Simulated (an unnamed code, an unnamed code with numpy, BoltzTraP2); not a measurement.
# Band extrema and thermoelectric coefficients of NaTlF2 (invented, alpha-NaFeO2 type), part 2 of 3

Aim: where do the bands of NaTlF2 (invented, alpha-NaFeO2 type) have their extrema, how heavy are electrons and holes, and what Seebeck coefficient follows?

unnamed code; DFT PBE, scalar-relativistic, plane waves, PAW.

So far, gap on the ground-state mesh (eV): step 2 (a first look on a coarse mesh) 2.07; step 3 (rough relaxation) 2.90; step 4 (relaxation) 3.02; step 5 (tighter thresholds) 3.01. The relaxed cell has a = 3.599, c = 18.714 Å (conventional setting).

## (9) Effective masses

Central differences along 13 directions give the curvature at each extremum. Two step lengths are used, which the caption names.

Contents of input.yaml:

```yaml
crystal:
  lattice:
    - [1.7997222304, 1.0390701142, 6.2380792868]
    - [-1.7997222304, 1.0390701142, 6.2380792868]
    - [0.0, -2.0781402284, 6.2380792868]
  atoms:
    - { symbol: Na, position: [1.0, 0.0, 0.0] }
    - { symbol: Tl, position: [0.5, 0.5, 0.5] }
    - { symbol: F, position: [0.2659761071, 0.2659761071, 0.2659761071] }
    - { symbol: F, position: [0.7340238929, 0.7340238929, 0.7340238929] }
kpoints:
  mp_grid: { grid: [9, 9, 9] }
hamiltonian:
  xc: pbe
scf:
  occupations: { method: gaussian, width: 0.01 }
  n_extra_bands: 10
output:
  eigenvalues: true
  eigenstates:
    kpoints:
      - [0.0, -0.5, -0.5]
      - [0.002291478, -0.502291478, -0.5]
      - [0.001322985, -0.498677015, -0.50264597]
      - [0.007942569, -0.492057431, -0.492057431]
      - [0.002555811, -0.500684828, -0.501870984]
      - [0.000684828, -0.502555811, -0.498129016]
      - [0.007236564, -0.496004075, -0.494383755]
      - [-0.003995925, -0.507236564, -0.505616245]
      [... 204 more points cut here ...]
checkpoint:
  read: start.run
  write: ck
  compress: false
  write_wavefunctions: false
  write_every: 100000
```

Launch:

```
$ dft run input.yaml --threads 2 --pin off --max-ram 5120MiB --backend cpu --events-out ev --progress --plain --runs-dir out
```

The job ended after 7.5 s (2 threads of Arm Neoverse V2, shared host; peak memory 0.43 GiB).

Numbers from this step:

```yaml
gap: 2.809 eV
least_direct_gap_at_the_extrema: 3.169 eV
```

Principal masses from central differences at 0.008 and 0.03 1/Å; none where several bands meet, where no mass tensor could be fitted or where the gap at the point is too small for a parabola. Band extrema:

```
      band              point      k1      k2       k3  valleys in the zone  degeneracy  E - E_VBM (eV)  direct gap there (eV)  m1 (m_e)  m2 (m_e)  m3 (m_e)  DOS mass of one valley (m_e)  conductivity mass (m_e)  non-parabolicity (1/eV)
conduction                  F       0    -0.5     -0.5                    3           1           2.809                  3.169     0.234     0.764      2.06                         0.717                    0.495                        -
conduction                  T    -0.5    -0.5     -0.5                    1           1           3.488                  3.913     0.415     0.526     0.526                         0.486                    0.483                        -
   valence  (0.11,0.46,-0.17)  0.1052  0.4599  -0.1664                   12           1               0                  3.864      1.33      2.52        32                          4.75                     2.55                        -
   valence                  T    -0.5    -0.5     -0.5                    1           1         -0.4242                  3.913         -         -         -                             -                        -                        -
```

Cartesian directions of the cell. Directional masses, by row:

```
      band              point  branch from the edge  offset from the edge (eV)  m along 100 (m_e)  m along 010 (m_e)  m along 001 (m_e)  m along 110 (m_e)  m along 101 (m_e)  m along 011 (m_e)  m along 111 (m_e)
conduction                  F                     1                          0              0.284              0.488               2.02              0.246               0.46              0.735              0.328
conduction                  T                     1                          0              0.526              0.526              0.415              0.526              0.464              0.464              0.483
   valence  (0.11,0.46,-0.17)                     1                          0               1.92               2.19               4.99               2.56               1.55               4.34               2.23
   valence                  T                     1                          0                  -                  -              0.548                  -               1.09               1.09               1.63
```

The refined gap is 2.809 eV, 204 meV under the value on the ground-state mesh, which misses an extremum. Spin–orbit coupling is left out, and with these heavy atoms it can move the edges and change the masses.

## (10) Boltzmann transport at constant relaxation time

The bands are interpolated by star functions and summed on a fine mesh. With rigid bands and one relaxation time τ, the Seebeck coefficient is free of τ and the conductivities scale with it.

This step: DFT PBE, scalar-relativistic, plane waves, PAW (unnamed code with numpy post-processing).

Numbers from this step:

- hole density-of-states mass at 300 K: 9.85 m_e, all valleys
- electron density-of-states mass at 300 K: 1.47 m_e, all valleys; rough where light
- gap used: 2.809 eV

Rigid bands, constant relaxation time; rows that the mesh does not resolve are left out; y agrees with x. Transport, by row, the first 40 of 48 rows:

```
T (K)  doping (cm^-3, + holes)  mu - E_VBM (eV)  S x (uV/K)  S z (uV/K)  sigma/tau x (1/(Ω m s))  sigma/tau z (1/(Ω m s))  kappa_e/tau x (W/(m K s))  kappa_e/tau z (W/(m K s))  S² sigma/tau x (W/(m K² s))  S² sigma/tau z (W/(m K² s))  R_H, B along z (cm³/C)  Lorenz number (1e-8 V²/K²)  conductivity mass (m_e)  minority/majority carriers  mean S with tau ~ 1/DOS (uV/K)
  300                 -1.00e21            3.011         -61        -9.3                  7.33e19                  5.13e18                    4.98e14                    3.11e13                      2.73e11                       4.44e8                -0.00436                        2.26                    0.557                    2.00e-51                           -41.9
  300                 -3.00e20            2.905      -111.8       -79.9                  2.18e19                  2.77e18                    1.48e14                    1.48e13                      2.72e11                      1.77e10                 -0.0149                        2.24                    0.548                    4.10e-49                           -67.1
  300                 -1.00e20            2.847        -177      -154.4                  7.30e18                  1.07e18                    4.75e13                    5.46e12                      2.29e11                      2.56e10                 -0.0468                        2.14                     0.54                    1.20e-47                          -122.9
  300                 -3.00e19            2.804      -266.6      -247.8                  2.21e18                  3.40e17                    1.39e13                    1.67e12                      1.57e11                      2.09e10                  -0.161                        2.06                    0.533                    2.00e-46                          -206.7
  300                 -1.00e19            2.772      -356.6        -339                  7.40e17                  1.15e17                    4.59e12                    5.60e11                      9.41e10                      1.32e10                  -0.488                        2.03                     0.53                    2.10e-45                          -294.6
  300                 -3.00e18             2.74      -458.7      -441.5                  2.22e17                  3.47e16                    1.37e12                    1.68e11                      4.68e10                       6.77e9                   -1.63                        2.02                    0.529                    2.50e-44                          -395.9
  300                 -1.00e18            2.711      -552.9      -535.8                  7.42e16                  1.16e16                    4.57e11                    5.60e10                      2.27e10                       3.33e9                    -4.9                        2.02                    0.528                    2.30e-43                          -489.8
  300                 -1.00e17            2.651      -751.1        -734                  7.42e15                  1.16e15                    4.56e10                     5.60e9                       4.19e9                       6.25e8                   -49.1                        2.02                    0.528                    2.30e-41                          -687.9
  300                  1.00e17           0.2315       942.9       959.2                  1.21e15                  5.39e14                     5.08e9                     2.67e9                       1.08e9                       4.96e8                    52.4                        1.44                     2.86                    2.30e-41                           928.2
  300                  1.00e18            0.172       744.5       760.8                  1.21e16                  5.39e15                    5.08e10                    2.67e10                       6.71e9                       3.12e9                    5.24                        1.44                     2.86                    2.30e-43                           729.8
  300                  3.00e18           0.1436       649.8       666.1                  3.63e16                  1.62e16                    1.53e11                    8.00e10                      1.53e10                       7.17e9                    1.75                        1.45                     2.86                    2.50e-44                           635.1
  300                  1.00e19           0.1123       546.1       562.4                  1.21e17                  5.39e16                    5.09e11                    2.67e11                      3.61e10                      1.70e10                   0.524                        1.45                     2.86                    2.30e-45                           531.4
  300                  3.00e19           0.0836       451.4       467.8                  3.63e17                  1.62e17                    1.53e12                    8.03e11                      7.39e10                      3.54e10                   0.174                        1.45                     2.86                    2.50e-46                           436.8
  300                  1.00e20           0.0514       347.9       364.4                  1.20e18                  5.40e17                    5.14e12                    2.70e12                      1.46e11                      7.17e10                  0.0522                        1.47                     2.87                    2.10e-47                           333.2
  300                  3.00e20           0.0199       253.7       270.8                  3.58e18                  1.62e18                    1.57e13                    8.29e12                      2.31e11                      1.19e11                  0.0172                        1.51                     2.89                    2.10e-48                           239.1
  300                  1.00e21          -0.0228       153.1       171.7                  1.15e19                  5.47e18                    5.53e13                    2.95e13                      2.70e11                      1.61e11                 0.00492                        1.64                     2.97                    1.20e-49                           138.6
  600                 -1.00e21            3.001      -105.5       -33.7                  7.28e19                  4.41e18                    8.78e14                    4.01e13                      8.09e11                       5.00e9                -0.00435                           2                    0.564                    1.10e-25                           -80.9
  600                 -3.00e20            2.878      -185.9      -126.2                  2.18e19                  2.15e18                    2.63e14                    1.56e13                      7.55e11                      3.43e10                 -0.0148                        1.97                    0.553                    3.90e-24                          -134.4
  600                 -1.00e20            2.801      -269.5      -216.1                  7.29e18                  8.24e17                    8.74e13                    5.65e12                      5.29e11                      3.85e10                 -0.0451                        1.95                    0.549                    5.20e-23                          -208.9
  600                 -3.00e19            2.731      -368.5      -317.7                  2.19e18                  2.59e17                    2.62e13                    1.75e12                      2.97e11                      2.62e10                  -0.152                        1.94                    0.547                    6.60e-22                          -304.3
  600                 -1.00e19            2.672      -461.7      -411.7                  7.30e17                  8.76e16                    8.72e12                    5.87e11                      1.56e11                      1.48e10                  -0.457                        1.94                    0.546                    6.20e-21                          -396.5
  600                 -3.00e18            2.609      -564.9      -515.2                  2.19e17                  2.64e16                    2.62e12                    1.77e11                      7.00e10                       7.01e9                   -1.52                        1.94                    0.546                    7.00e-20                          -499.3
  600                 -1.00e18            2.552      -659.5      -609.8                  7.31e16                  8.81e15                    8.72e11                    5.89e10                      3.18e10                       3.28e9                   -4.57                        1.94                    0.546                    6.40e-19                          -593.7
  600                 -1.00e17            2.433      -857.8      -808.2                  7.31e15                  8.82e14                    8.72e10                     5.89e9                       5.38e9                       5.76e8                   -45.7                        1.94                    0.546                    6.40e-17                            -792
  600                  1.00e17           0.5048        1001        1018                  1.03e15                  5.30e14                     6.99e9                     3.73e9                       1.03e9                       5.49e8                    45.5                        1.14                     3.26                    6.40e-17                             988
  600                  1.00e18           0.3857       802.2       819.1                  1.03e16                  5.30e15                    6.99e10                    3.73e10                       6.63e9                       3.56e9                    4.55                        1.14                     3.26                    6.40e-19                           789.6
  600                  3.00e18           0.3289       707.6       724.4                  3.09e16                  1.59e16                    2.10e11                    1.12e11                      1.55e10                       8.35e9                    1.52                        1.14                     3.26                    7.10e-20                           694.9
  600                  1.00e19           0.2665       603.8       620.7                  1.03e17                  5.30e16                    6.99e11                    3.73e11                      3.75e10                      2.04e10                   0.455                        1.14                     3.26                    6.40e-21                           591.2
  600                  3.00e19           0.2095       509.1         526                  3.08e17                  1.59e17                    2.10e12                    1.12e12                      8.00e10                      4.40e10                   0.152                        1.14                     3.27                    7.00e-22                           496.5
  600                  1.00e20           0.1463       405.4       422.2                  1.02e18                  5.30e17                    7.01e12                    3.74e12                      1.68e11                      9.45e10                  0.0453                        1.15                     3.28                    6.20e-23                           392.8
  600                  3.00e20           0.0868       310.8       327.4                  3.05e18                  1.59e18                    2.11e13                    1.12e13                      2.94e11                      1.70e11                  0.0149                        1.16                      3.3                    6.50e-24                           298.4
  600                  1.00e21            0.015       207.3       223.1                  9.82e18                  5.27e18                    7.07e13                    3.76e13                      4.22e11                      2.62e11                 0.00425                         1.2                     3.39                    4.90e-25                           195.7
  900                 -1.00e21            2.983      -137.8       -57.2                  7.19e19                  3.72e18                    1.19e15                    4.22e13                      1.37e12                      1.22e10                -0.00434                        1.82                    0.573                    5.50e-17                          -112.8
  900                 -3.00e20            2.837      -230.2      -156.5                  2.17e19                  1.67e18                    3.51e14                    1.46e13                      1.15e12                      4.08e10                 -0.0147                        1.77                    0.562                    1.20e-15                          -185.7
  900                 -1.00e20            2.736      -320.1      -249.8                  7.25e18                  6.25e17                    1.17e14                    5.09e12                      7.43e11                      3.90e10                 -0.0443                        1.76                    0.559                    1.30e-14                          -268.2
  900                 -3.00e19            2.637      -421.9        -353                  2.18e18                  1.95e17                    3.51e13                    1.55e12                      3.88e11                      2.43e10                  -0.148                        1.75                    0.557                    1.60e-13                          -367.3
  900                 -1.00e19             2.55        -516      -447.5                  7.26e17                  6.58e16                    1.17e13                    5.21e11                      1.93e11                      1.32e10                  -0.445                        1.75                    0.557                    1.50e-12                          -460.5
  900                 -3.00e18            2.456      -619.5      -551.2                  2.18e17                  1.98e16                    3.51e12                    1.57e11                      8.36e10                       6.03e9                   -1.49                        1.75                    0.557                    1.70e-11                          -563.8
  900                 -1.00e18            2.371      -714.2      -645.8                  7.26e16                  6.62e15                    1.17e12                    5.22e10                      3.70e10                       2.76e9                   -4.46                        1.75                    0.557                    1.50e-10                          -658.3
  900                 -1.00e17            2.192      -912.6      -844.2                  7.26e15                  6.62e14                    1.17e11                     5.22e9                       6.05e9                       4.72e8                   -44.6                        1.75                    0.557                     1.50e-8                          -856.7
```

Mean of the diagonal. Seebeck coefficient against p-type doping:

```
p-type doping (cm^-3)  300 K (μV/K)  600 K (μV/K)  900 K (μV/K)
               1.0e17           948          1006          1031
               1.0e18           750           808           833
               3.0e18           655           713           738
               1.0e19           552           609           634
               3.0e19           457           515           540
               1.0e20           353           411           436
               3.0e20           259           316           341
               1.0e21           159           213           236
```

The density of states has structure finer than the step of the table below, so its rows give means over 0.25 eV, whole bins alone (the curve runs from -1.5 to 4.3 eV). Peaks (eV: height): -0.440: 7.18, 3.860: 1.4.

The density of states by energy, zero at the valence-band maximum; means over each step:

energy (eV), density of states (states/eV/cell) and a bar:
```
    -1.25        0.0 
    -1.00        0.1 #
    -0.75        0.5 ####
    -0.50        2.7 ########################
    -0.25        3.4 ##############################
     0.00        1.3 ###########
     0.25        0.0 
     0.50        0.0 
     0.75        0.0 
     1.00        0.0 
     1.25        0.0 
     1.50        0.0 
     1.75        0.0 
     2.00        0.0 
     2.25        0.0 
     2.50        0.0 
     2.75        0.0 
     3.00        0.5 #####
     3.25        0.7 ######
     3.50        0.8 #######
     3.75        1.1 #########
     4.00        0.9 ########
```

Settings: bands on 18×18×18 points, 3243 star functions (5 a point), sums on 120×120×120; no shift of the gap.

The thermal density-of-states mass of electrons, 1.5 mₑ, agrees with 1.5 mₑ from the curvature and the valley count.

(Part 2 of 3 ends here.)

[Launcher and loader lines and one remark on files are left out of these logs.]

[Logs are printed without paths, hosts, clocks, repeated set-up lines and the standing remarks that a program may print on its own settings, such as how far it seeks lower states.]

[Hosts, paths, dates, database ids (printed as entryN), source tags and the programs' standing remarks are cut or masked in the printed files.]
